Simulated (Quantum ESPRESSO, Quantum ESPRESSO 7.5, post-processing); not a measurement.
# 1T-NiS2, 1 layer: k-mesh convergence

Which setting serves for 1T-NiS2, 1 layer? The runs below step through one kind of setting.

Calculated with Quantum ESPRESSO 7.5; plane-wave DFT, PBE, SSSP efficiency pseudopotentials.

### 1. The starting structure

The cell holds 3 atoms: 2 S and 1 Ni. Its edges and angles: a = 3.350 Å, b = 3.350 Å, c = 19.037 Å, α = 90.0°, β = 90.0°, γ = 120.0°. It derives from NiS2. Vacuum lies along c.

This run has no spin polarisation, although Ni can carry a moment. A spin-polarised state was not tried and may lie lower.

### 2. Self-consistent run: 22×22×1 points

The first run is the reference of the series.

Input file c0.in:

```
&control
  prefix = 'c0'
  outdir = './out'
  pseudo_dir = './pseudo'
  calculation = 'scf'
  tprnfor = .true.
/
&system
  ibrav = 0
  nat = 3
  ntyp = 2
  ecutwfc = 45
  ecutrho = 360
  occupations = 'smearing'
  smearing = 'fd'
  degauss = 0.004
  assume_isolated = 'esm'
  esm_bc = 'bc1'
/
&electrons
  conv_thr = 1e-07
  mixing_beta = 0.4
  electron_maxstep = 120
  mixing_mode = 'local-TF'
/
ATOMIC_SPECIES
  S   32.0600  s_pbe_v1.4.uspp.F.UPF
  Ni  58.6934  ni_pbe_v1.4.uspp.F.UPF
CELL_PARAMETERS angstrom
  3.35000000000000 0.00000000000000 0.00000000000000
  -1.67500000000000 2.90118510267787 0.00000000000000
  0.00000000000000 0.00000000000000 19.03741273841769
ATOMIC_POSITIONS crystal
  S   0.666666666667 0.333333333333 -0.053510757118
  Ni  0.000000000000 0.000000000000 0.000000000000
  S   0.333333333333 0.666666666667 0.053510757118
K_POINTS automatic
  22 22 1 0 0 0
```

Command:

```bash
> OMP_NUM_THREADS=1 mpirun -n 4 pw.x -nk 4 -in c0.in > c0.out
```

The runs that follow: self-consistent run: 16×16×1 points; self-consistent run: 11×11×1 points; self-consistent run: 8×8×1 points; ground state: 6×6×1 points; self-consistent run: 4×4×1 points; the series side by side. Settings of the main run: cutoff 45 Ry, smearing, fd smearing, smearing width 0.004 Ry, assume isolated esm, esm bc bc1, SCF threshold 1.00e-7 Ry, sssp-pbe-1.3.0-efficiency potentials, 22×22×1 k-mesh, mpi ranks 4, pools 4, omp threads 1.

What does the calculation give for the setting with the largest shift of the level?

The cheapest step of the main series that, with all steps before it, keeps the vacuum level within 20 meV of the first is 16×16×1 points: +1 meV, 5.7 min of CPU time against 9.2 min. Over the series the energy moves by up to 25.5 meV an atom and the vacuum level by up to 182 meV. The error doesn't fall steadily with the mesh.

```
vacuum level over the valence top, 22×22×1 points                                                                  : 5.545 eV
cheapest step of the main series that, with all steps before it, keeps the vacuum level within 20 meV of the first : 16×16×1 points: +1 meV, 5.7 min of CPU time against 9.2 min
setting with the largest shift of the level                                                                        : 6×6×1 points: +182 meV
```

The zero is the highest filled level on the mesh, so the level hangs on whether a mesh holds the k-point of the valence top. The times come from a shared host and are rough. Peak memory is sampled during the run and can miss the peak. The geometry is as built, not relaxed.

Wall times in the study that this comes from, which may hold more runs than are used here (Quantum ESPRESSO's pw.x, SCF, PBE, NiS2, 3 atoms, cutoff 45 Ry), all on 4 MPI ranks of Arm Neoverse V1, shared host:

| k-mesh | wall time |
| --- | --- |
| 22×22×1 | 2.3 min |
| 16×16×1 | 86 s |
| 11×11×1 | 53 s |
| 8×8×1 | 45 s |
| 6×6×1 | 38 s |
| 4×4×1 | 21 s |

[Logs are printed without paths, hosts, clocks, repeated set-up lines and the standing remarks that a program may print on its own settings, such as how far it seeks lower states.]

[Hosts, paths, dates, database ids (printed as entryN), source tags and the programs' standing remarks are cut or masked in the printed files.]

[Maps of the electrostatic potential energy from the unnamed code leave out the sawtooth potential of an applied field or a dipole correction, so their vacuum need not be flat; planar profiles and work functions include it.]
